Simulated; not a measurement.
**A low-energy model for RhSe2 (1T sheet): bands, U and J**

Aim: U, U′ and J for the Rh t2g shell of RhSe2 (1T sheet).

Program: an electronic-structure code. Level of theory: non-magnetic LDA, then constrained RPA, plane waves, PAW. Results are calculated unless marked as measured.

## 1. Set-up

The cell holds 3 atoms: 1 Rh and 2 Se. Its edges and angles: a = 3.511 Å, b = 3.511 Å, c = 29.947 Å, α = 90.0°, β = 90.0°, γ = 120.0°. Vacuum lies along c.

The structure was relaxed with LDA. The structure was generated from a model, not taken from a measurement. At the settings of the band run the largest force is still 0.08 eV/Å. The runs that relaxed it are not among those shown. The program's search for lower electronic states was switched off, so nothing shows that the state found is the lowest. The default PAW set here is soft_2. Its files were made with PBE. The Coulomb interaction is cut off across the vacuum.

## 2. LDA bands and orbital weights

This step: DFT, LDA, plane waves, PAW.

The input, input.yaml:

```yaml
crystal:
  lattice:
    - [0.0, 2.48248756, 2.48248756]
    - [2.48248756, -2.48248756, 0.0]
    - [17.28985399, 17.28985399, -17.28985399]
  atoms:
    - { symbol: Rh, position: [0.0, 0.0, 0.3184544851] }
    - { symbol: Se, position: [0.3333333333, 0.6666666667, 0.3641237189] }
    - { symbol: Se, position: [0.6666666667, 0.3333333333, 0.2727852513] }
  periodic: [true, true, false]
kpoints:
  mp_grid: { grid: [12, 12, 1] }
  band_path:
    path:
      - [0.0, 0.0, 0.0]
      - [0.5, 0.0, 0.0]
      - [0.33333333, 0.33333333, 0.0]
      - [0.0, 0.0, 0.0]
    npoints: 10
hamiltonian:
  xc: lda
scf:
  occupations: { method: gaussian, width: 0.08 }
  n_extra_bands: 19
  max_iter: 150
  lower_state_search: "off"
output:
  eigenvalues: true
  forces: true
  stress: true
  fatbands: true
  write_density: true
  write_potential: true
  elf: true
  volumetric_format: npy
```

On the command line:

```console
dft run input.yaml --threads 4 --pin off --max-ram 14745MiB --backend cpu --events-out ev --progress --plain --runs-dir out
```

Numbers of over 12 decimals in the logs are rounded to 6 here.

The program printed:

```text
scf.n_extra_bands = 19 over 25 filled bands (N_el = 49.0): the run solves 44 bands
Engine: dft, aarch64-unknown-linux-gnu
Pseudopotentials: kind: paw
Pseudopotential: Rh, paw, valence charge 17, recommended cutoff 420 eV (normal), Rh.paw
Pseudopotential: Se, paw, valence charge 16, recommended cutoff 420 eV (normal), Se.paw
Functional definition: SPW92
  exchange = slater_x
  correlation = pw_c
Crystal: 3 atoms, lattice volume = 319.659 Å³
Basis set: ecut = 420 eV, 6215 PW (Γ)
Bands: 44, of which v1, the nominal top of the filled ones, is band 25 counted from 1 (24 counted from 0)
Symmetry: 12 space group operations
Space group: P-3m1 (ITA 164), of the structure as read, at distance tolerance 6.8e-5 Å
k-points: 19 of 144
Non-local potential: Rh, projectors of the file, l = 0: 3, l = 1: 2, l = 2: 2, l = 3: 1
Non-local potential: Se, projectors of the file, l = 0: 2, l = 1: 2, l = 2: 3, l = 3: 1
PAW form: soft (Blöchl's): semilocal exchange-correlation on the pseudo side does not see the compensation charge
PAW frozen core: Rh, regenerated for the run's functional, and the local potential with it (the file was generated under x = pbe(κ = 0.804, μ = 0.219515), c = pbe(β = 0.066725))
PAW frozen core: Se, regenerated for the run's functional, and the local potential with it (the file was generated under x = pbe(κ = 0.804, μ = 0.219515), c = pbe(β = 0.066725))
PAW one-centre angular grid: Rh, 590 points (default); XC on 64 Gauss nodes
PAW one-centre angular grid: Se, 590 points (default); XC on 64 Gauss nodes
Initial density: superposition of atomic densities (neutral atoms: chi_scale 0, normalization atom), corrected by the library's trained network
Initial wavefunctions: pseudopotential atomic-orbital guess
Functional: x = slater, c = lda
SCF iter   1: F=—  HF=-17045.842857 eV  |F-HF|=—  |Δ(HF+E_count)|=         —  Δρ=3.36e-3  dr2=2.41e-2  ethr=1.77e-3  ⟨swp⟩=11.4  Hψ=5702  notcnv=0  defer=152
preconditioner: auto → LDOS  [metal: Δε(μ)=0.075 eV  Ē_g=13.328 eV  σ=0.080 eV  W_gap=0.45  n_scr=18 (ndim 8)  ℏωp=9.5 eV  f_vac=0.786  D(μ)=3.97/eV (n_scr^D=14)  β→1.0]
SCF iter   2: F=—  HF=-17045.832300 eV  |F-HF|=—  |Δ(HF+E_count)|=   1.06e-2  Δρ=1.02e-3  dr2=3.38e-3  ethr=4.92e-5  ⟨swp⟩=3.6  Hψ=1903  notcnv=0  defer=250
SCF iter   3: F=—  HF=-17045.831548 eV  |F-HF|=—  |Δ(HF+E_count)|=   7.53e-4  Δρ=4.67e-4  dr2=1.15e-3  ethr=6.90e-6  ⟨swp⟩=2.9  Hψ=1257  notcnv=0  defer=250
SCF iter   4: F=—  HF=-17045.831339 eV  |F-HF|=—  |Δ(HF+E_count)|=   2.08e-4  Δρ=2.20e-4  dr2=1.23e-4  ethr=2.35e-6  ⟨swp⟩=2.9  Hψ=1206  notcnv=0  defer=250
SCF iter   5: F=—  HF=-17045.831355 eV  |F-HF|=—  |Δ(HF+E_count)|=   1.61e-5  Δρ=9.01e-5  dr2=3.61e-5  ethr=2.50e-7  ⟨swp⟩=2.9  Hψ=1231  notcnv=0  defer=250
SCF iter   6: F=—  HF=-17045.831471 eV  |F-HF|=—  |Δ(HF+E_count)|=   1.16e-4  Δρ=2.20e-5  dr2=4.63e-6  ethr=7.37e-8  ⟨swp⟩=2.9  Hψ=1108  notcnv=0  defer=250
SCF iter   7: F=—  HF=-17045.831474 eV  |F-HF|=—  |Δ(HF+E_count)|=   2.41e-6  Δρ=1.32e-5  dr2=1.00e-6  ethr=9.46e-9  ⟨swp⟩=3.0  Hψ=950  notcnv=0  defer=250
SCF iter   8: F=—  HF=-17045.831474 eV  |F-HF|=—  |Δ(HF+E_count)|=   3.15e-7  Δρ=3.46e-6  dr2=1.28e-7  ethr=2.04e-9  ⟨swp⟩=3.4  Hψ=1102  notcnv=0  defer=250
SCF iter   9: F=-17045.831474 eV  HF=-17045.831474 eV  |F-HF|=8.99e-9  |Δ(HF+E_count)|=   2.10e-8  Δρ=1.09e-6  dr2=3.55e-9  ethr=2.04e-10  ⟨swp⟩=31.4  Hψ=9753  notcnv=0
SCF 1 converged in 9 iterations: F = -17045.831474 eV  dr2 = 3.55e-9
  greatest PAW one-centre occupation: 1.000 electrons in one spin orbital (limit 2), on the Se atom at site 2 (counted from 0), in its partial waves of l = 2
NSCF: frozen V_eff on 31 k-points
WARN: The output density's exchange-correlation potential varies sharply where the density is thin. Do not read a vacuum level from v_tot or v_xc, or from such a field of the output density. On a cell that repeats whose density bears no net charge and no dipole along the vacuum's axis use v_es (v_loc + v_h of the components); under efield.dipole_correction with no amplitude use v_es + v_field, which holds any externa [...]
SCF converged after 9 iterations
Free energy (F): -17045.831474 eV
Harris-Foulkes:  -17045.831474 eV  (|F-HF|=8.99e-9)
Internal energy: -17045.818205 eV  (E = F + TS)
E sigma→0 (E₀):  -17045.824840 eV
Entropy (-TS):   -0.013269 eV (-4.423 meV/atom)
Fermi energy:    -5.651179 eV
--- Per-component energies (eV) ---
  E_band       = -1768.791584
  E_kinetic    = 813.907739
  E_local      = -130874.271358  (includes V_loc(G=0)·N_el)
  E_nonlocal   = -814.691403
  E_hartree    = 64716.189504
  E_xc         = -427.712252
  E_vxc        = -475.064130  (∫ρ·V_xc dr)
  E_paw        = -7120.080180  (= ΣΔE_a)
  E_vpaw       = 148.962043  (= ΣTr[D̂ρ^β])
  E_aug_tail   = -0.000462  (compensation charges beyond the density's cutoff)
  E_ewald      = 56655.783001
  E_core_change = 5.057207  (= ΣΔE_core)
  E_smearing   = -0.013269  (= −TS)
  E_closure    = 0.000000  (closes the sum)
  Σ components = -17045.831474   (vs F -17045.831474, Δ=0.00e0)
--- Forces (eV/Å), atoms counted from 1 ---
  atom   1  Rh    -0.00000000     0.00000000     0.00000000
  atom   2  Se     0.04645647     0.04645647    -0.04645647
  atom   3  Se    -0.04645647    -0.04645647     0.04645647
  max |Σ_I F_I| component: 1.39e-17 eV/Å
--- 2D stress c σ (N/m, compression-positive) ---
       -0.076656       0.038328      -0.038328
        0.038328      -0.076656      -0.038328
       -0.038328      -0.038328      -0.076656
  P = ½ c Tr σ = -0.1150 N/m
--- Band table (eV; the first three rows and the last of 19) ---
  k-point 0: bands = [... 21 lower, -6.7946, -6.4434, -5.4033, -5.4033, -2.4400, -2.4400, -0.8713 (-0.8717°), -0.4376 (-0.4412°), ... 15 higher]
  k-point 1: bands = [... 21 lower, -6.6518, -6.6182, -5.4821, -5.3592, -2.9843, -2.5660, -0.6746 (-0.6752°), -0.3217 (-0.3255°), ... 15 higher]
  k-point 2: bands = [... 21 lower, -7.0261, -6.2976, -5.5763, -5.3455, -3.8683, -2.8007, -0.2457 (-0.2467°), -0.0019 (-0.0053°), ... 15 higher]
  k-point 18: bands = [... 21 lower, -8.4143, -7.2241, -6.0816, -6.0816, -3.7732, -3.7732, 1.2659, 2.4204, ... 15 higher]
  ° read free of the cell's end (the report's vacuum.weakly_bound_levels)
```

The job ended after 13 s (4 threads of Arm Neoverse V1, shared host; peak memory 0.74 GiB; 49 s of CPU time).

In the SCF lines HF is the Harris–Foulkes energy and dr2 the Hartree energy of the density residual, in eV; the loop may stop once dr2 is under the threshold and the program's other checks hold. Hψ counts applications of the Hamiltonian.

The electronic bands at the labelled points (eV, zero at the Fermi level):

| point | band 22 | band 23 | band 24 | band 25 | band 26 | band 27 | band 28 | band 29 |
| --- | --- | --- | --- | --- | --- | --- | --- | --- |
| Γ | -1.14 | -0.79 | 0.25 | 0.25 | 3.21 | 3.21 | 4.78 | 5.21 |
| halfway | -1.61 | -0.76 | -0.08 | 0.10 | 1.55 | 2.73 | 5.82 | 6.14 |
| M | -1.83 | -1.58 | -1.38 | -0.82 | 2.78 | 2.86 | 5.57 | 6.06 |
| halfway | -2.24 | -1.42 | -0.85 | -0.48 | 1.92 | 2.55 | 6.42 | 7.12 |
| K | -2.76 | -1.57 | -0.43 | -0.43 | 1.88 | 1.88 | 6.92 | 8.07 |
| halfway | -1.49 | -0.97 | -0.20 | 0.06 | 1.73 | 2.15 | 6.29 | 6.31 |
| Γ | -1.14 | -0.79 | 0.25 | 0.25 | 3.21 | 3.21 | 4.78 | 5.21 |

Of the projections kept (Rh 4d, Se 4p), the largest for each band there; the rest of the weight can lie on other orbitals:

| point | band 22 | band 23 | band 24 | band 25 | band 26 | band 27 | band 28 | band 29 |
| --- | --- | --- | --- | --- | --- | --- | --- | --- |
| Γ | Se 4p 0.99 | Rh 4d 0.63 | Se 4p 0.99 | Se 4p 0.99 | Se 4p 0.70 | Se 4p 0.70 | Se 4p 0.03 | - |
| M | Se 4p 0.97 | Se 4p 0.97 | Rh 4d 1.00 | Rh 4d 0.80 | Se 4p 0.53 | Se 4p 0.66 | Se 4p 0.15 | Se 4p 0.01 |
| K | Se 4p 0.97 | Rh 4d 0.91 | Rh 4d 0.63 | Rh 4d 0.63 | Se 4p 0.53 | Se 4p 0.53 | Se 4p 0.12 | Rh 4d 0.02 |
| Γ | Se 4p 0.99 | Rh 4d 0.63 | Se 4p 0.99 | Se 4p 0.99 | Se 4p 0.70 | Se 4p 0.70 | Se 4p 0.03 | - |

Electrostatic potential energy in the ca plane at fractional y = 0.000, with atoms of Rh within 0.2 Å of it. With pseudopotentials it is smooth inside the atoms' cores, unlike the true potential.

Values in eV, 5 rows by 16 columns, each cell a mean:
```
  0   0   0   0   0   0  -1  -5 -39 -29  -3  -1   0   0   0   0
  0   0   0   0   0   0  -2  -7 -10  -9  -6  -1   0   0   0   0
  0   0   0   0   0   0  -3 -11  -5  -6 -10  -2   0   0   0   0
  0   0   0   0   0   0  -2  -6 -18 -13  -4  -1   0   0   0   0
  0   0   0   0   0   0  -1  -6 -43 -33  -3   0   0   0   0   0
```
Columns run along c (16.0 Å, from fractional 0.03 to 0.56 of the cell; values clipped at the 3rd and 97th percentile), rows up along a (3.5 Å). Atoms in or near the plane, at fractional coordinates: Rh at (0.32, 0.00).

Valence density in the ca plane at fractional y = 0.000, with atoms of Rh within 0.2 Å of it. It is the smooth field of the valence electrons, not physical close to the nuclei.

Ten steps, logarithmic in the rise over the least value, from '0' (0 e/Å³) to '9' (14 e/Å³), each cell a mean:
```
00000000000000000001136898521000000000000000
00000000000000000001224676321100000000000000
00000000000000000012222333222110000000000000
00000000000000000112222222232210000000000000
00000000000000000112332212233210000000000000
00000000000000000012222222222210000000000000
00000000000000000011223454322100000000000000
00000000000000000001135887421100000000000000
00000000000000000001137999631000000000000000
```
Columns run along c (16.0 Å, from fractional 0.03 to 0.56 of the cell), rows up along a (3.5 Å). Atoms in or near the plane, at fractional coordinates: Rh at (0.32, 0.00).

## 3. Constrained RPA: Rh t2g + anion p, bands v9 to v1, 6×6×1 mesh, medium accuracy

Constrained RPA screens the interaction with every transition except those inside the target bands, which a later many-body model would treat itself.

This step: constrained RPA on LDA, plane waves, PAW.

input.yaml, the sections that differ from step 2:

```yaml
kpoints:
  mp_grid: { grid: [12, 12, 1] }
output:
  crpa:
    kmesh: [6, 6, 1]
    target_bands: [v9, v1]
    projections:
      - { species: Rh, l: d, shell: 4, orbitals: [dxz, dyz, dxy] }
      - { species: Se, l: p, shell: 4 }
  local_orbitals:
    kmesh: [12, 12, 1]
    orbitals:
      - { species: Rh, l: d, shell: 4, orbitals: [dxz, dyz, dxy] }
      - { species: Se, l: p, shell: 4 }
    window: { bands: [v9, v1] }
    seedname: lo
# crystal, hamiltonian, scf: as in step 2
```

The program printed:

```text
[...]
Crystal: 3 atoms, lattice volume = 319.659 Å³
Basis set: ecut = 420 eV, 6215 PW (Γ)
Bands: 44, of which v1, the nominal top of the filled ones, is band 25 counted from 1 (24 counted from 0)
Symmetry: 12 space group operations
[...]
k-points: 19 of 144
[...]
SCF iter   1: F=—  HF=-17045.842957 eV  |F-HF|=—  |Δ(HF+E_count)|=         —  Δρ=3.36e-3  dr2=2.41e-2  ethr=1.77e-3  ⟨swp⟩=11.4  Hψ=5702  notcnv=0  defer=152
[...]
SCF iter   9: F=-17045.831474 eV  HF=-17045.831474 eV  |F-HF|=9.31e-9  |Δ(HF+E_count)|=   2.14e-8  Δρ=1.01e-6  dr2=3.19e-9  ethr=2.04e-10  ⟨swp⟩=20.9  Hψ=6282  notcnv=0
SCF 1 converged in 9 iterations: F = -17045.831474 eV  dr2 = 3.19e-9
[...]
NSCF: frozen V_eff on 22 k-points
[...]
cRPA screening: q 1/36
cRPA screening: q 2/36
cRPA screening: q 6/36 (q-point 3)
cRPA screening: q 10/36 (q-point 4)
cRPA screening: q 12/36 (q-point 8)
cRPA screening: q 14/36 (q-point 9)
cRPA screening: q 18/36 (q-point 10)
cRPA screening: q 22/36 (q-point 11)
cRPA screening: q 26/36 (q-point 12)
cRPA screening: q 28/36 (q-point 15)
cRPA screening: q 30/36 (q-point 16)
cRPA screening: q 34/36 (q-point 17)
cRPA screening: q 36/36 (q-point 22)
SCF converged after 9 iterations
Free energy (F): -17045.831474 eV
[...]
Internal energy: -17045.818205 eV  (E = F + TS)
E sigma→0 (E₀):  -17045.824840 eV
Entropy (-TS):   -0.013269 eV (-4.423 meV/atom)
Fermi energy:    -5.651179 eV
[...]
--- Band table (eV; the first three rows and the last of 19) ---
  k-point 0: bands = [... 21 lower, -6.7946, -6.4434, -5.4033, -5.4033, -2.4400, -2.4400, -0.8713, -0.4376, ... 15 higher]
  k-point 1: bands = [... 21 lower, -6.6518, -6.6182, -5.4821, -5.3592, -2.9843, -2.5660, -0.6746, -0.3217, ... 15 higher]
  k-point 2: bands = [... 21 lower, -7.0261, -6.2976, -5.5763, -5.3455, -3.8683, -2.8007, -0.2457, -0.0019, ... 15 higher]
  k-point 18: bands = [... 21 lower, -8.4143, -7.2241, -6.0816, -6.0816, -3.7732, -3.7732, 1.2659, 2.4204, ... 15 higher]
  the weakly bound empty levels are not read free of the cell's end (no_gap_told)
--- cRPA (band scheme, projected local orbitals): target bands 17..25 (1-based), 9 Wannier function(s), 6×6×1 mesh, 50 bands' worth read of 55 solved, ecut_chi 136.0 eV, v(q+G=0) probe_charge, pair densities all_electron ---
  χ-basis size per q: N_G = 1136..1168
  window electrons = 17.0000, filled by tetrahedron_uncorrected; constrained ε̄⁻¹(q = 0, 0) head = 0.542202; min gauge Gram eig = 0.2637
  Kanamori averages over each shell's own Wannier functions (sites counted from 0, functions from 1):
  Each shell's averages of U are screened by what lies outside the whole window alone: parameters of one model of all the shells.
    Site 0, 4D, 3 of 5 d orbitals (Wannier functions 1, 2, 3; wannier90's mr 2, 3, 5):
      screened: U = 3.5930 eV, U' = 2.6701 eV, J = 0.4502 eV
      screened, to within: U = 9.9e-3 eV, U' = 9.9e-3 eV, J = 8.7e-4 eV
      bare: V = 15.9008 eV, V' = 14.6119 eV, J = 0.6327 eV
    Site 1, 4P, 3 of 3 p orbitals (Wannier functions 4, 5, 6; wannier90's mr 1, 2, 3):
      screened: U = 3.0423 eV, U' = 2.1844 eV, J = 0.2699 eV
      screened, to within: U = 5.9e-3 eV, U' = 5.9e-3 eV, J = 7.8e-4 eV
      bare: V = 10.4606 eV, V' = 8.6628 eV, J = 0.4601 eV
    Site 2, 4P, 3 of 3 p orbitals (Wannier functions 7, 8, 9; wannier90's mr 1, 2, 3):
      screened: U = 3.0423 eV, U' = 2.1844 eV, J = 0.2699 eV
      screened, to within: U = 5.9e-3 eV, U' = 5.9e-3 eV, J = 7.8e-4 eV
      bare: V = 10.4606 eV, V' = 8.6628 eV, J = 0.4601 eV
  Hermiticity witness max|P − P†| over intra, direct and exchange elements: 1.20e-14 eV (screened), 1.78e-15 eV (bare)
  Reality witness max|Im| over intra, direct and exchange elements: 1.44e-12 eV (screened), 4.58e-12 eV (bare)
```

The job ended after 11 min (4 threads; peak memory 2.1 GiB).

This step gave:

- U: 3.593 eV
- U prime (inter-orbital): 2.670 eV
- J: 0.4502 eV
- bare V: 15.90 eV
- bare J: 0.6327 eV
- stated bound on U: 0.009896 eV
- U over bare V: 0.2260
- electrons in the window: 17.00
- head of the constrained inverse dielectric matrix: 0.5422
- least eigenvalue of the projection's overlap: 0.2637
- target functions: 9
- bands in the sums: 50
- r.m.s. miss of the model bands: 0.002983 eV
- width of the target bands: 6.375 eV
- weight of the projected orbitals in the window: 0.9574

On the Rh t2g shell, screening brings the on-site interaction from 15.9 eV down to U = 3.59 eV.

Kanamori averages over each shell's functions. Crpa shells, by row:

| site | element | shell | orbitals | U (eV) | U' (eV) | J (eV) | bare V (eV) | bare V' (eV) | bare J (eV) | bound on U (eV) |
| --- | --- | --- | --- | --- | --- | --- | --- | --- | --- | --- |
| 1 | Rh | 4D | 3 | 3.593 | 2.67 | 0.4502 | 15.9 | 14.61 | 0.6327 | 0.009896 |
| 2 | Se | 4P | 3 | 3.042 | 2.184 | 0.2699 | 10.46 | 8.663 | 0.4601 | 0.005806 |
| 3 | Se | 4P | 3 | 3.042 | 2.184 | 0.2699 | 10.46 | 8.663 | 0.4601 | 0.005806 |

Projected local orbitals of the target window. Electronic bands along the path, in eV, zero at the Fermi level; # counts the bands kept:

| point | #6 | #7 | #8 | #9 |
| --- | --- | --- | --- | --- |
| Γ | -1.14 | -0.79 | 0.25 | 0.25 |
| halfway | -1.61 | -0.76 | -0.08 | 0.10 |
| M | -1.83 | -1.58 | -1.38 | -0.82 |
| halfway | -2.24 | -1.42 | -0.85 | -0.48 |
| K | -2.76 | -1.57 | -0.43 | -0.43 |
| halfway | -1.49 | -0.97 | -0.20 | 0.06 |
| Γ | -1.14 | -0.79 | 0.25 | 0.25 |

The same for Kohn-Sham, solved directly:

| point | #6 | #7 | #8 | #9 |
| --- | --- | --- | --- | --- |
| Γ | -1.14 | -0.79 | 0.25 | 0.25 |
| M | -1.83 | -1.58 | -1.38 | -0.82 |
| K | -2.76 | -1.57 | -0.43 | -0.43 |
| Γ | -1.14 | -0.79 | 0.25 | 0.25 |

The first set of electronic bands as a text plot (rows in eV):

```
    0.2 |***********                                *************
   -0.1 |       ******                       ************
   -0.3 |             **            *********
   -0.6 |     ****      ****   **********  **     **  *****
   -0.9 |*****    **    **  ***   **         *****  **     ******
   -1.1 |*****      **    **   ***             ***         ******
   -1.4 |     ****          ************   ****   *********
   -1.7 |         ************          ***
   -1.9 |               **********             ***
   -2.2 |*****        ****     *  **         **              ****
   -2.5 |   **********          **  **                     **
   -2.7 |     **                      *******            **
   -3.0 |                         *                   ***
   -3.3 |       **                 ************     *****
   -3.5 |                           **     ***********
   -3.8 |         **  **************           ***
   -4.1 |           **        ****  **       **   **
   -4.3 |     *****************       **            *******
   -4.6 |*****    **  ****     ***      *  **       *****  ******
   -4.9 |     ****                ****** ***********  *****
   -5.1 | ******  ****                  *****  ***  **     *****
   -5.4 |*            **             ***     **                 *
   -5.7 |               **         **
   -5.9 |                 *********
         Γ                   M           K                      Γ
```

Onsite levels, by row:

| orbital | level less Fermi level (eV) |
| --- | --- |
| Rh1 dxz | -2.026 |
| Rh1 dyz | -2.026 |
| Rh1 dxy | -2.026 |
| Se2 pz | -3.034 |
| Se2 px | -3.034 |
| Se2 py | -3.034 |
| Se3 pz | -3.034 |
| Se3 px | -3.034 |
| Se3 py | -3.034 |

Largest distinct elements between sites. Hoppings, by row:

| from | to | cell | distance (Å) | t (eV) |
| --- | --- | --- | --- | --- |
| Se2 py | Se3 py | -1 1 0 | 4.89 | 1.097 |
| Rh1 dxy | Se3 px | -1 0 0 | 2.445 | 0.7455 |
| Se2 pz | Se3 pz | 0 0 0 | 3.404 | 0.3691 |
| Rh1 dxz | Rh1 dxz | 1 1 0 | 3.511 | -0.2874 |
| Se2 px | Se2 px | 0 1 0 | 3.511 | 0.2675 |
| Se2 py | Se2 px | 0 -1 0 | 3.511 | -0.255 |
| Se2 py | Rh1 dyz | -1 1 0 | 5.534 | -0.1215 |
| Se3 py | Se2 py | 1 -2 0 | 7.803 | 0.1017 |
| Rh1 dxy | Se2 pz | -1 0 0 | 4.278 | 0.0964 |
| Se2 py | Se3 px | -1 -1 0 | 4.89 | -0.0941 |
| Se3 py | Se2 py | 0 0 0 | 3.404 | -0.0922 |
| Rh1 dyz | Se3 py | -1 0 0 | 2.445 | -0.0758 |

(Part 1 of 2 ends here.)

[Paths, hosts, dates, memory and timing lines, banners, echoed tables and standing remarks are left out of the program output.]

[Logs are printed without paths, hosts, clocks, repeated set-up lines and the standing remarks that a program may print on its own settings, such as how far it seeks lower states.]

[Runs of the session that timed out or met a known fault of the program may be left out.]

[Hosts, paths, dates, database ids (printed as entryN), source tags and the programs' standing remarks are cut or masked in the printed files.]
